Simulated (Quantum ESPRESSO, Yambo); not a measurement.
# A GW chain in Yambo: HfS2 (1T monolayer), part 2 of 2

Wanted: ground state, empty states, screening and self-energy for HfS2 (1T monolayer).

Quantum ESPRESSO 7.5 and Yambo 5.3.0; PBE and many-body steps on it, plane waves. Known limits of the many-body steps: not at the basis limit; no spin-orbit coupling.

So far. Step 2 (Ground state): The gap is indirect, with the least direct gap 0.74 eV higher. Step 3 (Empty states on the mesh, 6×6×1 mesh, 98 bands): On this mesh the gap is 1.346 eV.

## 5. Screening and self-energy, 6×6×1 mesh, 98 bands, screening to 108.8 eV

Now the one-shot GW correction: screening in the RPA, then the self-energy of the levels asked for.

This step: G0W0 on PBE, plane waves, norm-conserving pseudopotentials.

Input file gw1.in:

```
HF_and_locXC
gw0
dyson
ppa
em1d
rim_cut
rim_w
RandQpts= 3000000
RandGvec= 100 RL
CUTGeo= "slab z"
RandGvecW= 9 RL
EXXRLvcs= 50 Ry
VXCRLvcs= 200 Ry
Chimod= "HARTREE"
% BndsRnXp
 1 | 98 |
%
NGsBlkXp= 8 Ry
% LongDrXp
 1 | 1 | 0 |
%
% GbndRnge
 1 | 98 |
%
DysSolver= "n"
ExtendOut
PPAPntXp= 27.21138 eV
% QPkrange
 1 | 1 | 11 | 14 |
 4 | 4 | 11 | 14 |
%
```

Launch:

```sh
OMP_NUM_THREADS=2 mpirun -n 4 yambo -F gw1.in -J gw1 -C gw1 > gw1.log
```

The program printed:

```text
 Yambo, version 5.3.0

 [02] CORE Variables Setup
 =========================

  [... cell, symmetries and grids as in the set-up ...]

  [02.05] Energies & Occupations
  ==============================

  [X] === General ===
  [X] Electronic Temperature                        :  0.000000  0.000000 [eV K]
  [X] Bosonic    Temperature                        :  0.000000  0.000000 [eV K]
  [X] Finite Temperature mode                       : no
  [X] El. density                                   :  0.12974E+24 [cm-3]
  [X] Fermi Level                                   : -1.511716 [eV]

  [X] === Gaps and Widths ===
  [X] Conduction Band Min                           :  1.346207 [eV]
  [X] Valence Band Max                              :  0.000000 [eV]
  [X] Filled Bands                                  :  12
  [X] Empty Bands                                   :   13   98
  [X] Direct Gap                                    :  2.102970 [eV]
  [X] Direct Gap localized at k                     :  1
  [X] Indirect Gap                                  :  1.346207 [eV]
  [X] Indirect Gap between kpts                     :   1   4
  [X] Last valence band width                       :  1.718066 [eV]
  [X] 1st conduction band width                     :  1.458940 [eV]

 [03] Transferred momenta grid and indexing
 ==========================================

 IBZ Q-points                                      :   7
 BZ  Q-points                                      :   36

 K/Q-points units:
 rlu = crystal or reduced units; cc = cartesian coordinates; iku = interal k-units

 Q [1]          [rlu]:  0.000000  0.000000  0.000000
 Q [2]          [rlu]:  0.16657E-17  0.16667       0.0000
 Q [3]          [rlu]:  0.33314E-17  0.33333       0.0000
 Q [4]          [rlu]: -0.49971E-17 -0.50000       0.0000
 Q [5]          [rlu]:  0.166667  0.166667  0.000000
 Q [6]          [rlu]:  0.166667  0.333333  0.000000
 Q [7]          [rlu]:  0.333333  0.333333  0.000000

 [04] Coloumb potential Random Integration (RIM)
 ===============================================

 Performing RIM of v_slab

  [04.01] RIM initialization
  ==========================

  * Diagonal components only detected *

  8 x (sBL volume)        :  0.044156 [a.u.]
  sBZ random points       :  3000000
  Points outside the sBZ  :  24000829
  RL volume               :  0.198701 [a.u.]
  Integrated volume       :  0.198695 [a.u.]

  [04.02] RIM integrals
  =====================

  Gamma point sphere radius             :  0.041121 [a.u.]
  Points outside the sphere             :  2398884
  [Int_sBZ(q=0) 1/q^2]*(Vol_sBZ)^(-1/3) =:  7.558993
                                 should be <:  7.795600

  Summary of Coulomb integrals for non-metallic bands |Q|[au] RIM/Bare

  Q [1] 0.100000E-4 0.969649 * Q [2] 0.175127 1.032386
  Q [5] 0.303329 1.033839 * Q [3] 0.350254 1.028994
  Q [6] 0.463343 1.019149 * Q [4] 0.525381 1.015091
  Q [7] 0.606658 1.011640
  Non-periodic chartesian directions : none
  Optical renormalization            :  30.23562 [au]
  Polarizability dimension           : length

 [05] Coloumb potential CutOffslab
 =================================

 Cut directionsZ
 Slab Cutoff:Z
 Symmetry test passed : yes

 [06] Dipoles
 ============

  [06.01] Setup: observables and procedures
  =========================================

  [WARNING] [x,Vnl] slows the Dipoles computation. To neglect it rename the ns.kb_pp file

 [07] Dynamic Dielectric Matrix (PPA)
 ====================================

 [WR./gw1//ndb.pp]---------------------------------------------------------------
  Brillouin Zone Q/K grids (IBZ/BZ)                :    7   36    7   36
  RL vectors                                       :   9475 [WF]
  Coulomb cutoff potential                         : slab z
  Electronic Temperature                           :  0.000000 [K]
  Bosonic    Temperature                           :  0.000000 [K]
  PPA    diel. fun.  energies                      : Perdew, Burke & Ernzerhof(X)+Perdew, Burke & Ernzerhof(C)
  wavefunctions                                    : Perdew, Burke & Ernzerhof(X)+Perdew, Burke & Ernzerhof(C)
  Global Gauge                                     : length
  X matrix size                                    :   501
  X band range                                     :    1   98
  X e/h energy range                               : -1.000000 -1.000000 [eV]
  X Time ordering                                  : R
  X Hxc Kernel                                     : HARTREE
  X Drude frequency                                :  0.000000  0.000000
  X poles                                          :  100.0000 [o/o]
  RL vectors in the sum                            :   9475
  [r,Vnl] included                                 : yes
  Field direction                                  :  0.707107E-5  0.707107E-5   0.00000
  BZ energy Double Grid                            : no
  BZ energy DbGd points                            : 0
  BZ Q point size factor                           : -1.000000
  X Optical Averaged directions                    : none

 [08] Local Exchange-Correlation + Non-Local Fock
 ================================================

 [VXC] Plane waves :   59669
 [EXS] Plane waves :   7491

 QP @ state[ 1 ] K range:  1  1
 QP @ state[ 1 ] b range:  11  14
 QP @ state[ 2 ] K range:   4   4
 QP @ state[ 2 ] b range:  11  14

 [xc] Functional : Perdew, Burke & Ernzerhof(X)+Perdew, Burke & Ernzerhof(C)
 [xc] LIBXC used to calculate xc functional
  PP Number of Atomic Species                      :  2
  NLCC RL compoments                               :   59669
  PP Number of Atomic Species                      :  2
  NLCC RL compoments                               :   59669

 [xc] E_xc :  -10.51335 [Ha]
      E_xc :  -21.02670 [Ry]

  Local XC kind (lXC) : Perdew, Burke & Ernzerhof(X)+Perdew, Burke & Ernzerhof(C)
  Non-Local XC kind (nlXC) : Hartree-Fock

  Corrections @ K [1] :  [eV]
 <11|nlXC|11> = -16.01745 -0.42956E-17 <11|lXC|11> = -13.58851  0.000000
 <12|nlXC|12> = -16.01746 -0.72416E-18 <12|lXC|12> = -13.58853  0.18882E-15
 <13|nlXC|13> = -7.916860  0.21103E-18 <13|lXC|13> = -13.30464  0.37763E-15
 <14|nlXC|14> = -7.916860 -0.58757E-18 <14|lXC|14> = -13.30463  0.000000

  Corrections @ K [4] :  [eV]
 <11|nlXC|11> = -15.80807  0.23393E-16 <11|lXC|11> = -12.60520  0.94408E-16
 <12|nlXC|12> = -16.18640  0.35552E-18 <12|lXC|12> = -13.17700  0.000000
 <13|nlXC|13> = -7.892164 -0.17705E-17 <13|lXC|13> = -12.36419  0.94408E-16
 <14|nlXC|14> = -7.924321 -0.10013E-17 <14|lXC|14> = -14.58429  0.000000

 [09] Dyson equation: Newton solver
 ==================================

  [09.01] RIM-W interpolation
  ===========================

  [WARNING] RIM-W works only for 2D semiconductors with slab cutoff
  Found compatible q grid: 2D
  q_min[ 1 ]:  0.16667      0.53586E-11   0.0000     [rlu]
   0.166667  0.083333  0.000000 [iku]
  q_min[ 2 ]:  0.44523E-11  0.16667       0.0000     [rlu]
  -0.81485E-12  0.16667       0.0000     [iku]
  G-vectors :   9
  G-vectors loaded:   63
  Number of interpolated frequencies:  2

  Evaluating coefficients q = 0
  Evaluating coefficients q = 0

  [09.02] RIM-W integrals
  =======================

  8 x (sBL volume)        :  0.044156 [a.u.]
  sBZ random points       :  3000000
  Points outside the sBZ  :  24000829
  RL volume               :  0.198701 [a.u.]
  Integrated volume       :  0.198695 [a.u.]

  [09.03] RIM integrals
  =====================

  Comparison between head Wc = W - v averages: < Wc > [au] RIM-W/RIM

   < -Wc [Q = 1] > 0.315546E-1 0.364993E-4 * < -Wc [Q = 2] > 0.004661 0.004476
   < -Wc [Q = 3] > 0.839665E-3 0.822895E-3 * < -Wc [Q = 4] > 0.288061E-3 0.285126E-3
   < -Wc [Q = 5] > 0.001222 0.001192 * < -Wc [Q = 6] > 0.404540E-3 0.399853E-3
   < -Wc [Q = 7] > 0.195223E-3 0.193889E-3

  Comparison between head Wc = W - v averages: < Wc > [au] RIM-W/RIM

   < -Wc [G = 1,G`=0] > 0.315546E-1 0.364993E-4 * < -Wc [G = 2,G`=0] >-0.002123 0.000000
   < -Wc [G = 3,G`=0] >-0.002124 0.000000 * < -Wc [G = 4,G`=0] > 0.511288E-4  0.00000
   < -Wc [G = 5,G`=0] > 0.511489E-4  0.00000 * < -Wc [G = 6,G`=0] > 0.113495E-3  0.00000
   < -Wc [G = 7,G`=0] > 0.113459E-3  0.00000 * < -Wc [G = 8,G`=0] >-0.329800E-4  0.00000
   < -Wc [G = 9,G`=0] >-0.329737E-4  0.00000

 [10] G0W0 (W PPA)
 =================

 [  GW  ] Bands range     :    1   98
 [GW/PPA] G damping       :  0.100000 [eV]

 QP @ state[ 1 ] K range:  1  1
 QP @ state[ 1 ] b range:  11  14
 QP @ state[ 2 ] K range:   4   4
 QP @ state[ 2 ] b range:  11  14

  Sc/G bands                                       :    1   98
  Sc/G damping                                     :  0.100000 ev
  Sc bands terminator                              : no
  Sx RL components                                 :   7491

  QP @ state[ 1 ] K range                          :  1  1
  QP @ state[ 1 ] b range                          :  11  14
  QP @ state[ 2 ] K range                          :   4   4
  QP @ state[ 2 ] b range                          :  11  14
  GF energies kind                                 : Perdew, Burke & Ernzerhof(X)+Perdew, Burke & Ernzerhof(C)
  GF WF`s kind                                     : Perdew, Burke & Ernzerhof(X)+Perdew, Burke & Ernzerhof(C)
  Xs energies kind                                 : Perdew, Burke & Ernzerhof(X)+Perdew, Burke & Ernzerhof(C)
  Xs WF`s kind                                     : Perdew, Burke & Ernzerhof(X)+Perdew, Burke & Ernzerhof(C)

 [14] Game Over & Game summary
```

This step gave:

- G0W0 gap on the points computed: 2.996 eV
- starting gap on the mesh: 1.346 eV
- k of the valence top: 0, 0, 0
- k of the conduction bottom: 0, -0.5, 0
- least direct G0W0 gap on the computed points: 4.009 eV
- Z at the valence top: 0.7593
- Z at the conduction bottom: 0.7746

The gap on the mesh goes from 1.35 eV to 3.00 eV, a correction of +1.65 eV.

Limits: finite bands, cutoff and mesh; no spin-orbit coupling. v1 is the top filled band, c1 the lowest empty one. Levels before and after the correction, in eV, zero at the valence-band top of each column:

```
           conduction bottom  valence top
Kohn-Sham               1.35         0.00
     G0W0               3.00         0.00
```

```
                   level  energy (eV)
Kohn-Sham        Γ v2-v1        0.000
Kohn-Sham        Γ c1-c2        2.103
Kohn-Sham  (0 -0.5 0) v2       -1.228
Kohn-Sham  (0 -0.5 0) v1       -1.046
Kohn-Sham  (0 -0.5 0) c1        1.346
Kohn-Sham  (0 -0.5 0) c2        4.109
     G0W0        Γ v2-v1        0.000
     G0W0        Γ c1-c2        4.009
     G0W0  (0 -0.5 0) v2       -1.419
     G0W0  (0 -0.5 0) v1       -1.165
     G0W0  (0 -0.5 0) c1        2.996
     G0W0  (0 -0.5 0) c2        6.287
```

## 6. Where the time went

Times are wall times on the hardware named with each run, good to a factor of about two.

```
                     step     time  memory (GiB)
             ground state     12 s          0.74
 empty states on the mesh    9.1 s          0.72
```

## 7. Results

```
PBE gap              : 1.37 eV, indirect
G0W0 gap on the mesh : 3.00 eV
GW settings          : 6×6×1 mesh, 98 bands, screening to 108.8 eV, Godby-Needs plasmon pole
known limits         : not at the basis limit; no spin-orbit coupling
```

What this shows: G0W0 moves the gap on the mesh from 1.35 eV to 3.00 eV (+1.65 eV), with Z of 0.76 and 0.77 at the edges. Only 2 of the mesh's irreducible points were corrected, so a valley elsewhere could overtake. The dearest step here is «screening and self-energy». Bands and cutoff are finite, so the gap is not at the basis limit. The miss can reach some tenths of an eV and take either sign; the mesh is an error of its own. In the G0W0 run levels were corrected at 2 k points alone, so a gap called «on the mesh» is the least over those, and an edge elsewhere would be missed. The many-body steps are scalar-relativistic: spin-orbit coupling is not in them.

[Paths, hosts, dates, memory and timing lines, banners, echoed tables and standing remarks are left out of the program output.]

[Logs are printed without paths, hosts, clocks, repeated set-up lines and the standing remarks that a program may print on its own settings, such as how far it seeks lower states.]

[Runs of the session that timed out or met a known fault of the program may be left out.]

[Hosts, paths, dates, database ids (printed as entryN), source tags and the programs' standing remarks are cut or masked in the printed files.]
